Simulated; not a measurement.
# A bimetallic surface: Hf on Al(111), half in the top layer, both faces, part 2 of 3

Aim: core-level shifts, shell centres and work function of Hf on Al(111), half in the top layer, both faces. Spin–orbit coupling is left out of the bands throughout.

DFT, LDA, plane-wave PAW, default files, scalar-relativistic.

So far, work function, upper face (eV): step 2 (the clean face) 4.28; step 3 (relaxation) 4.41.

## (4) Layer-resolved bands, DOS and potential (continued)

A(k,E), middle over k along the path and E. Zero: Fermi level.

Values in eV⁻¹, 12 rows by 16 columns, each cell a mean:
```
0.26 0.30 0.34 0.52 0.10 0.02 0.01 0.01 0.03 0.26 0.33 0.25 0.04 0.28 0.41 0.30
0.52 0.49 0.79 0.37 0.14 0.22 0.22 0.22 0.21 0.24 0.32 0.26 0.45 0.43 0.46 0.55
0.41 0.34 0.53 0.11 0.05 0.03 0.04 0.04 0.04 0.10 0.28 0.19 0.26 0.29 0.43 0.31
0.27 0.59 0.46 0.08 0.09 0.07 0.02 0.03 0.05 0.10 0.27 0.27 0.13 0.17 0.42 0.35
0.60 0.89 0.27 0.13 0.03 0.05 0.09 0.09 0.08 0.05 0.33 0.31 0.21 0.31 0.50 0.63
0.65 0.48 0.11 0.16 0.20 0.04 0.03 0.03 0.07 0.22 0.17 0.42 0.39 0.30 0.28 0.52
1.25 0.17 0.11 0.06 0.10 0.26 0.27 0.27 0.23 0.06 0.14 0.38 0.28 0.27 0.31 1.04
0.36 0.17 0.13 0.12 0.05 0.02 0.02 0.02 0.02 0.10 0.08 0.33 0.40 0.36 0.74 0.72
0.16 0.26 0.18 0.12 0.14 0.14 0.04 0.07 0.16 0.10 0.19 0.13 0.85 1.19 0.73 0.07
0.02 0.34 0.14 0.14 0.10 0.06 0.15 0.13 0.08 0.14 0.12 0.23 0.43 0.11 0.03 0.02
0.01 0.26 0.17 0.14 0.14 0.17 0.06 0.10 0.15 0.14 0.14 0.33 0.04 0.02 0.01 0.01
0.01 0.02 0.47 0.14 0.16 0.11 0.14 0.11 0.16 0.11 0.21 0.30 0.01 0.01 0.01 0.01
```
Columns: k along the path (Å⁻¹) from 0 to 3.47; rows upwards: E (eV) from -7.7 to 2.76.

Peaks of A(k,E) at the labelled points: for each region the eleven nearest the zero at most, each over 6 % of that point's highest, less those above the energy where the solved bands run out; weight and spread sum the levels within three half widths or 0.3 eV, so near peaks share levels. Peaks of the spectral function, the first 40 of 94 rows:

```csv
point,weight on,E (eV),A (1/eV),weight near the peak,rms spread of levels (eV)
K,total,-2.48,3.705,1.482,0.147
K,total,-2.2,3.116,1.482,0.147
K,total,-1.54,7.303,2.026,0.03
K,total,-0.94,3.327,0.705,0
K,total,-0.62,4.534,1.84,0.093
K,total,-0.54,4.309,1.84,0.093
K,total,0.4,5.942,1.506,0.014
K,total,1.3,3.024,0.672,0
K,total,1.64,5.337,1.351,0.018
K,total,2.04,1.781,0.369,0
K,total,2.6,1.082,0.228,0
K,top,-2.48,1.469,0.636,0.148
K,top,-2.2,1.371,0.636,0.148
K,top,-1.54,2.792,0.778,0.031
K,top,-0.94,1.356,0.289,0
K,top,-0.6,1.786,0.768,0.094
K,top,-0.54,1.783,0.768,0.094
K,top,0.4,2.431,0.617,0.014
K,top,1.3,1.025,0.226,0
K,top,1.64,1.873,0.475,0.018
K,top,2.04,0.626,0.129,0
K,top,2.6,0.447,0.097,0
K,middle,-3.08,5.175,1.812,0.059
K,middle,-2.5,0.766,0.15,0
K,middle,-2.2,0.372,0.208,0.133
K,middle,-1.54,1.717,0.47,0.029
K,middle,-0.94,0.613,0.126,0
K,middle,-0.62,0.972,0.303,0.072
K,middle,0.4,1.08,0.272,0.013
K,middle,1.3,0.971,0.22,0
K,middle,1.64,1.586,0.4,0.018
K,middle,2.04,0.528,0.111,0
Γ,total,-3.08,2.391,0.581,0
Γ,total,-2.6,2.048,0.497,0
Γ,total,-1.86,0.533,0.103,0
Γ,total,-1.5,1.294,0.295,0
Γ,total,-0.94,2.582,1.118,0.076
Γ,total,-0.8,2.958,1.118,0.076
Γ,total,-0.28,1.258,0.293,0.009
Γ,total,0.28,0.467,0.094,0
```

The DOS has structure finer than the step of the table below, so its rows give means over 1 eV, whole bins alone (the curve runs from -30.0 to 2.52 eV). Peaks (eV: height): total -11.6: 189; Hf 4f -11.6: 189; Al 3p -3.0: 5.22, -1.3: 6.08, -0.3: 5.80, 1.1: 5.84; Hf 5d -1.4: 4.28, -0.2: 6.30, 1.6: 4.98; Al 3s -4.9: 2.59, -3.0: 1.89, -0.7: 1.91, 1.2: 2.14.

* holds the states left over by the projection beside any projected weight of its own. The DOS by E, zero at the Fermi level; means over each step; 7 of 8 lines; values in states/eV/cell:

```csv
E (eV),total,Hf 4f,Al 3p,Hf 5d,Al 3s,Hf 6s,Hf 6p*
-29,0.208,0,3.2e-4,3.0e-4,1.9e-5,1.4e-4,0
-28,0,0,0,0,0,0,0
-27,0,0,0,0,0,0,0
-26,0,0,0,0,0,0,0
-25,0,0,0,0,0,0,0
-24,0,0,0,0,0,0,0
-23,0,0,0,0,0,0,0
-22,0,0,0,0,0,0,0
-21,0,0,0,0,0,0,0
-20,0,0,0,0,0,0,0
-19,0,0,0,0,0,0,0
-18,0,0,0,0,0,0,0
-17,0,0,0,0,0,0,0
-16,0,0,0,0,0,0,0
-15,0,0,0,0,0,0,0
-14,0,0,0,0,0,0,0
-13,0,0,0,0,0,0,0
-12,38.8,38.7,0.0135,0.00839,0.00597,9.2e-4,0.00230
-11,17.6,17.2,0.108,0.00637,0.252,0.0183,0.00184
-10,1.29,1.9e-4,0.613,0.00905,0.626,0.0408,0.00412
-9,2.34,2.6e-4,1.25,0.0251,0.918,0.128,0.0138
-8,3.31,4.1e-4,1.83,0.0814,1.18,0.197,0.0256
-7,3.89,6.2e-4,2.14,0.184,1.31,0.214,0.0360
-6,4.93,0.00130,2.74,0.304,1.60,0.228,0.0542
-5,6.11,0.00170,3.07,0.644,2.06,0.258,0.0769
-4,6.21,0.00188,3.28,0.887,1.71,0.249,0.0842
-3,7.95,0.00248,4.26,1.56,1.61,0.382,0.130
-2,9.22,0.00327,4.79,2.45,1.41,0.381,0.183
-1,11.8,0.00407,5.53,3.99,1.65,0.290,0.301
0,11.9,0.00444,4.82,5.20,1.18,0.281,0.408
1,11.1,0.00263,4.63,4.01,1.56,0.236,0.624
2,10.8,0.00298,4.34,3.84,1.68,0.214,0.762
```

This run's widths, added to any smearing of the DOS itself: Gaussian 0.2 eV, Lorentzian 0.05 eV. The intensity by binding energy, zero at the Fermi level; values in % of the maximum within 13 eV:

```csv
binding energy (eV),21.2 eV,40.8 eV,1486.7 eV,5414.7 eV,9251.7 eV
0,51.6,24.3,0.385,2.03,3.92
2,40.7,21.0,0.355,1.88,3.89
4,17.0,10.2,0.206,1.06,2.32
6,7.48,5.84,0.145,0.726,1.70
8,3.01,2.96,0.108,0.485,1.20
10,0.876,1.13,0.172,0.310,0.550
12,-,4.39,4.38,4.38,4.38
14,-,0.0676,0.0565,0.0579,0.0602
16,-,0.0252,0.0170,0.0181,0.0202
18,-,0.0152,0.00813,0.00927,0.0115
20,-,0.0118,0.00480,0.00615,0.00890
22,-,0.0115,0.00323,0.00512,0.00909
24,-,0.0145,0.00244,0.00561,0.0125
26,-,0.0270,0.00222,0.00939,0.0250
28,-,0.112,0.00407,0.0369,0.109
```

Maxima picked by a test of local sharpness, so broad peaks and shoulders can be missing; peaks within 0.45 eV of a curve's cut are left out. Valence peaks, by row:

```csv
photon energy (eV),binding energy (eV),height (% of the maximum within 13 eV),main shell,its share (%)
21.2,4.85,16.7,Hf 5d,80.73
21.2,4.4,16.99,Hf 5d,84.02
21.2,1.35,71.99,Hf 5d,95.88
21.2,0.25,100,Hf 5d,97.56
40.8,11.55,100,Hf 4f,99.67
40.8,4.85,10.84,Hf 5d,54.5
40.8,2.95,17.74,Hf 5d,72.3
40.8,1.35,35.63,Hf 5d,84.92
40.8,0.25,47.41,Hf 5d,90.19
1487,11.55,100,Hf 4f,99.99
5415,11.55,100,Hf 4f,99.97
9252,11.55,100,Hf 4f,99.93
9252,1.35,6.094,Hf 5d,74.01
9252,0.25,7.628,Hf 5d,83.57
```

The planar mean, electrostatic potential oscillates, so the rows of the table below give means over windows of 2.19 Å about each position, cut where the curve ends. Its maxima inside the range that stand out by 2 % of the span (Å: eV): 8.3: -1.30, 10.5: -0.886, 12.8: -0.886, 15.0: -1.30. Its minima: 7.1: -11.5, 9.5: -7.24, 11.7: -7.52, 13.9: -7.24, 16.2: -11.5.

From the Fermi level. Table of planar mean, electrostatic potential by z; means over each step:

```csv
z (Å),"planar mean, electrostatic potential (eV)"
1.09,4.41
3.29,4.39
5.48,1.06
7.67,-6.65
9.86,-4.62
12.05,-4.90
14.24,-4.79
16.43,-6.98
18.62,3.72
20.81,4.41
23.00,4.41
```

Shapes are the site's partial DOS without matrix elements, which overweights lines from ligand s bands. The intensity by emission energy less the core level's binding energy, zero at the Fermi level; read off at these points; values in % of the unpolarised maximum:

```csv
emission energy less the core level's binding energy (eV),Hf L-beta5,Al K-beta,"Al K-beta, E along x","Al K-beta, E along y","Al K-beta, E along z","Al L2,3"
-28.0,1.21,0.0827,0.0831,0.0856,0.0788,8.9e-4
-26.0,1.33,0.0931,0.0941,0.0952,0.0894,0.00106
-24.0,1.55,0.113,0.114,0.115,0.108,0.00130
-22.0,1.86,0.141,0.143,0.143,0.135,0.00165
-20.0,2.30,0.181,0.185,0.184,0.174,0.00218
-18.0,2.92,0.245,0.251,0.247,0.235,0.00303
-16.0,3.84,0.352,0.363,0.353,0.338,0.00455
-14.0,5.31,0.571,0.592,0.570,0.548,0.00799
-12.0,7.84,1.45,1.47,1.45,1.43,0.258
-10.0,12.5,13.3,14.6,14.1,11.3,29.7
-8.0,21.9,35.1,37.4,33.8,34.1,54.8
-6.0,39.3,52.4,59.2,46.4,51.6,74.9
-4.0,67.1,65.6,74.9,68.6,53.1,80.7
-2.0,96.6,91.6,76.5,94.6,104,66.3
-1.3,100.0,100.0,81.1,111,107,75.9
-0.8,97.7,95.4,78.8,116,90.3,73.2
0.0,85.5,52.6,44.6,69.1,38.4,28.9
```

Sums over each group's atoms; left-over states aren't shared out by site; the window's lower edge cuts through Hf 5p, whose entries are artefacts of the cut. Site centres, by row:

```csv
group,element,shell,occupied states,centre of occupied part (eV),centre up to the window's top (eV)
layer 1,Al,3s,2.051,-4.466,-3.973
layer 1,Al,3p,4.04,-2.492,-1.495
layer 1,Hf,6s,1.272,-4.311,-3.264
layer 1,Hf,5p,1.765,-29.77,-29.77
layer 1,Hf,5d,6.535,-1.953,-0.5484
layer 1,Hf,4f,27.99,-11.56,-11.56
layer 2,Al,3s,3.574,-4.987,-3.421
layer 2,Al,3p,8.134,-4.054,-2.769
layer 3,Al,3s,3.692,-4.893,-3.34
layer 3,Al,3p,8.025,-4.447,-2.811
other layers,Al,3s,5.625,-4.797,-3.599
other layers,Al,3p,12.17,-3.536,-2.334
other layers,Hf,6s,1.272,-4.311,-3.264
other layers,Hf,5p,1.765,-29.77,-29.77
other layers,Hf,5d,6.535,-1.953,-0.5484
other layers,Hf,4f,27.99,-11.56,-11.56
```

Shapes are the site's partial DOS without matrix elements, which overweights lines from ligand s bands. Emission peaks, by row:

```csv
line,energy (eV),height (%)
Hf L-beta5,-1.3,100
Al K-beta,-1.3,100
"Al K-beta, E along x",-3.1,78.87
"Al K-beta, E along x",-1.3,81.13
"Al K-beta, E along y",-0.8,115.7
"Al K-beta, E along z",-6.15,51.89
"Al K-beta, E along z",-4.7,53.21
"Al K-beta, E along z",-1.5,109.1
"Al L2,3",-6.1,75.1
"Al L2,3",-4.75,100
"Al L2,3",-3.05,76.58
"Al L2,3",-1.3,75.97
```

Table of broadened DOS, unweighted empty DOS by E, zero at the Fermi level; read off at these points:

E (eV), broadened DOS, unweighted empty DOS (states/eV/cell) and a bar:
```
    -0.93        0.0 
    -0.82        0.0 
    -0.72        0.0 
    -0.62        0.0 
    -0.53        0.1 
    -0.42        0.3 #
    -0.33        0.8 ##
    -0.23        1.8 ####
    -0.12        3.3 ########
    -0.03        5.2 #############
     0.07        7.0 #################
     0.17        8.5 #####################
     0.28        9.3 #######################
     0.38        9.6 ########################
     0.47        9.7 ########################
     0.57        9.8 ########################
     0.68        9.9 ########################
     0.78       10.1 #########################
     0.88       10.6 ##########################
     0.97       11.1 ###########################
     1.07       11.6 #############################
     1.18       12.0 ##############################
     1.27       12.2 ##############################
     1.38       12.2 ##############################
     1.48       12.1 ##############################
     1.57       11.9 #############################
     1.68       11.7 #############################
     1.77       11.5 ############################
     1.88       11.2 ############################
```

The spectra weight each projected shell by its atomic cross section (Dirac–Hartree–Slater) and angular factor, for linear light with the analyser at 0° from the polarisation. Broadening, on top of any smearing of the DOS itself: a Gaussian of 0.2 eV and a Lorentzian of 0.05 eV plus 0 times the binding energy (full widths), Fermi edge at 300 K. Each atom is damped by exp[−depth/(λ cos θ)], θ = 0° from the normal, λ from the universal curve. Curves are cut 10 eV under the photon energy, above any shell that the free atom's threshold puts out of reach, or at the lower edge of the window: 10.5 eV at 21.2 eV, 30 eV at 40.8 eV, 30 eV at 1486.7 eV, 30 eV at 5414.7 eV and 30 eV at 9251.7 eV. A star in tables and legends marks shells that hold the states left over by the projection (0.6 % of the filled ones), a stand-in for orbitals that the files don't project on. Dipole terms alone, which is rough above 3 keV; no background, satellites or final-state effects.

How the area divides among the shells (%):

```csv
shell,21.2 eV,40.8 eV,1486.7 eV,5414.7 eV,9251.7 eV
Al 3s,6.5,8.5,1.6,5.6,8.2
Al 3p,1.6,8.1,0.3,0.2,0.2
Hf 6s,0.0,0.1,0.2,1.6,3.7
Hf 5p,0.0,17.2,2.1,17.9,34.2
Hf 5d,91.2,46.4,3.4,12.0,13.9
Hf 4f,0.0,19.5,92.5,62.4,39.4
```

The window's lower edge cuts through Hf 5p, so the shares at energies that reach it are artefacts of the cut.

Regions along c: top from 13.3 to 20.6 Å, middle from 10.1 to 13.3 Å.

States with weight above 0.08 nearest the zero at K of the zone, within the window kept, -8.0 to 2.8 eV (levels that the program groups as degenerate share a row):

```csv
E (eV),"weight, total","weight, top","weight, middle"
-1.56,0.77,0.28,0.21
-1.54,0.52,0.20,0.12
-1.49,0.74,0.30,0.14
-0.94,0.70,0.29,0.13
-0.63,0.79,0.30,0.20
-0.52,0.59,0.26,0.09
-0.40,0.45,0.21,0.02
0.39,0.81,0.31,0.18
0.41,0.69,0.30,0.09
1.29,0.67,0.23,0.22
```

States with weight above 0.08 nearest the zero at Γ of the zone, within the window kept, -8.0 to 2.8 eV (levels that the program groups as degenerate share a row):

```csv
E (eV),"weight, total","weight, top","weight, middle"
-2.59,0.50,0.21,0.07
-1.87,0.10,0.05,0.00
-1.50,0.29,0.14,0.02
-0.96,0.49,0.23,0.04
-0.80,0.62,0.29,0.04
-0.30,0.15,0.07,0.00
-0.28,0.15,0.07,0.00
0.27,0.09,0.05,0.00
0.99,0.49,0.23,0.03
1.31,0.67,0.23,0.21
```

States with weight above 0.08 nearest the zero at M of the zone, within the window kept, -8.0 to 2.8 eV (levels that the program groups as degenerate share a row):

```csv
E (eV),"weight, total","weight, top","weight, middle"
-1.56,0.50,0.18,0.14
-0.81,0.50,0.21,0.07
-0.66,0.50,0.20,0.09
0.30,0.50,0.23,0.03
0.31,0.50,0.23,0.04
0.45,0.50,0.21,0.07
0.57,0.50,0.21,0.08
1.23,0.50,0.21,0.07
1.31,0.50,0.18,0.15
1.46,0.50,0.17,0.16
```

The largest force component on a free atom is 0.060 eV/Å, a little over the usual target of 0.03 eV/Å. At the Fermi level the DOS is 12.40 states/eV a cell, and on the broadened curves Hf 5d holds 46 % of the total there.

## (5) Core levels by total-energy differences

XPS shifts tell sites apart. Each chosen atom gets a core hole in a self-consistent pass of its own.

File input.yaml:

```yaml
crystal:
  lattice:
    - [5.713422792, 0.0, 0.0]
    - [2.856711396, 4.9479692804, 0.0]
    - [0.0, 0.0, 23.3299803501]
  atoms:
    - { symbol: Hf_h, position: [0.043625784, -0.0872515679, 0.6901775517] }
    - { symbol: Hf_h, position: [0.543625784, -0.0872515679, 0.6901775517] }
    - { symbol: Al_h, position: [0.0437659179, 0.4124681643, 0.7098562201] }
    - { symbol: Al_h, position: [0.5437659179, 0.4124681643, 0.7098562201] }
    - { symbol: Al_h, position: [0.8294283684, 0.3411432631, 0.6037441309] }
    - { symbol: Al, position: [0.3294283684, 0.3411432631, 0.6037441309] }
    - { symbol: Al, position: [0.8318096939, 0.8363806121, 0.5913108949] }
    - { symbol: Al, position: [0.3318096939, 0.8363806121, 0.5913108949] }
    - { symbol: Al_h, position: [0.1666666667, 0.1666666667, 0.5] }
    - { symbol: Al, position: [0.6666666667, 0.1666666667, 0.5] }
    - { symbol: Al, position: [0.1666666667, 0.6666666667, 0.5] }
    - { symbol: Al, position: [0.6666666667, 0.6666666667, 0.5] }
    - { symbol: Al, position: [0.0039049649, -0.0078099298, 0.3962558691] }
    - { symbol: Al, position: [0.5039049649, -0.0078099298, 0.3962558691] }
    - { symbol: Al, position: [0.0015236394, 0.4969527212, 0.4086891051] }
    - { symbol: Al, position: [0.5015236394, 0.4969527212, 0.4086891051] }
    - { symbol: Hf, position: [0.7897075494, 0.4205849013, 0.3098224483] }
    - { symbol: Hf, position: [0.2897075494, 0.4205849013, 0.3098224483] }
    - { symbol: Al, position: [0.7895674155, 0.9208651691, 0.2901437799] }
    - { symbol: Al, position: [0.2895674155, 0.9208651691, 0.2901437799] }
kpoints:
  mp_grid: { grid: [12, 12, 1] }
scf:
  occupations: { method: fermi_dirac, width: 0.05 }
  n_extra_bands: 16
hamiltonian:
  xc: lda
  pseudopotentials: { kind: paw }
output:
  forces: true
  write_potential: true
  volumetric_format: []
  core_levels:
    shells: { Al_h: "2p", Hf_h: "4f" }
    counted_from: fermi_level
    add_spin: false
```

Launch:

```console
$ dft run input.yaml --threads 4 --pin off --max-ram 14336MiB --backend cpu --events-out ev --progress --plain --runs-dir out
```

Wall time 21 min (4 threads of Arm Neoverse V2, shared host); peak memory 3.7 GiB.

Numbers from this step:

```
symmetry operations : 1
```

Each level is the free energy with the hole less that without it. The electron goes to the Fermi level, so the difference is a binding energy from E_F. The hole's nearest image is 5.7 Å away, and the holes carry no spin, so absolute levels are rough.

```csv
atom,region,shell,level (eV),shift (eV),j lines (eV),doubts
Hf1,layer 1,4f,15.03,-0.00,15.98 / 14.31,dataset error 0.04 eV
Hf2,layer 1,4f,15.03,+0.00,15.98 / 14.31,dataset error 0.04 eV
Al3,layer 1,2p,72.11,-0.67,72.39 / 71.97,-
Al4,layer 1,2p,72.11,-0.67,72.39 / 71.97,-
Al5,layer 2,2p,72.73,-0.05,73.01 / 72.60,-
Al9,layer 3,2p,72.79,+0.00,73.06 / 72.65,-
```

Levels of p, d and f shells are means over their two j lines, weighted by degeneracy; the splitting comes from the atom's own solve. Shifts count from the last listed atom of each element.

The Hf 4f lines of the listed atoms alone (other atoms of the cell aren't counted), as Gaussians 0.5 eV wide, no depth weighting. Table of intensity by Hf 4f level; read off at these points:

Hf 4f level (eV), intensity (%) and a bar:
```
    13.40          0 
    13.50          0 
    13.60          0 
    13.70          2 
    13.80          5 ##
    13.90         15 ####
    14.00         33 ##########
    14.10         60 ##################
    14.20         86 ##########################
    14.30        100 ##############################
    14.32        100 ##############################
    14.40         92 ############################
    14.50         68 ####################
    14.60         41 ############
    14.70         19 ######
    14.80          7 ##
    14.90          2 #
    15.00          1 
    15.10          0 
    15.20          0 
    15.30          0 
    15.40          2 #
    15.50          6 ##
    15.60         15 #####
    15.70         31 #########
    15.80         52 ################
    15.90         70 #####################
    15.98         75 #######################
    16.00         75 ######################
    16.10         64 ###################
    16.20         44 #############
    16.30         24 #######
    16.40         11 ###
    16.50          4 #
    16.60          1 
    16.70          0 
    16.80          0 
    16.90          0
```

The Al 2p lines of the listed atoms alone (other atoms of the cell aren't counted), as Gaussians 0.3 eV wide, no depth weighting. Table of intensity by Al 2p level; read off at these points:

```csv
Al 2p level (eV),intensity (%)
71.40,0.00363
71.50,0.0897
71.60,1.23
71.70,9.07
71.80,35.9
71.90,76.9
71.98,91.3
72.00,89.7
72.10,59.5
72.20,34.7
72.30,43.5
72.40,66.7
72.50,88.9
72.60,99.8
72.70,78.3
72.80,43.7
72.90,34.9
73.00,44.2
73.02,45.1
73.10,39.6
73.20,20.2
73.30,5.71
73.40,0.886
73.50,0.0758
73.60,0.00363
```

(Continued in part 3 of 3.)

[Logs are printed without paths, hosts, clocks, repeated set-up lines and the standing remarks that a program may print on its own settings, such as how far it seeks lower states.]

[Hosts, paths, dates, database ids (printed as entryN), source tags and the programs' standing remarks are cut or masked in the printed files.]

[Maps of the electrostatic potential energy from the program leave out the sawtooth potential of an applied field or a dipole correction, so their vacuum need not be flat; work functions include it.]
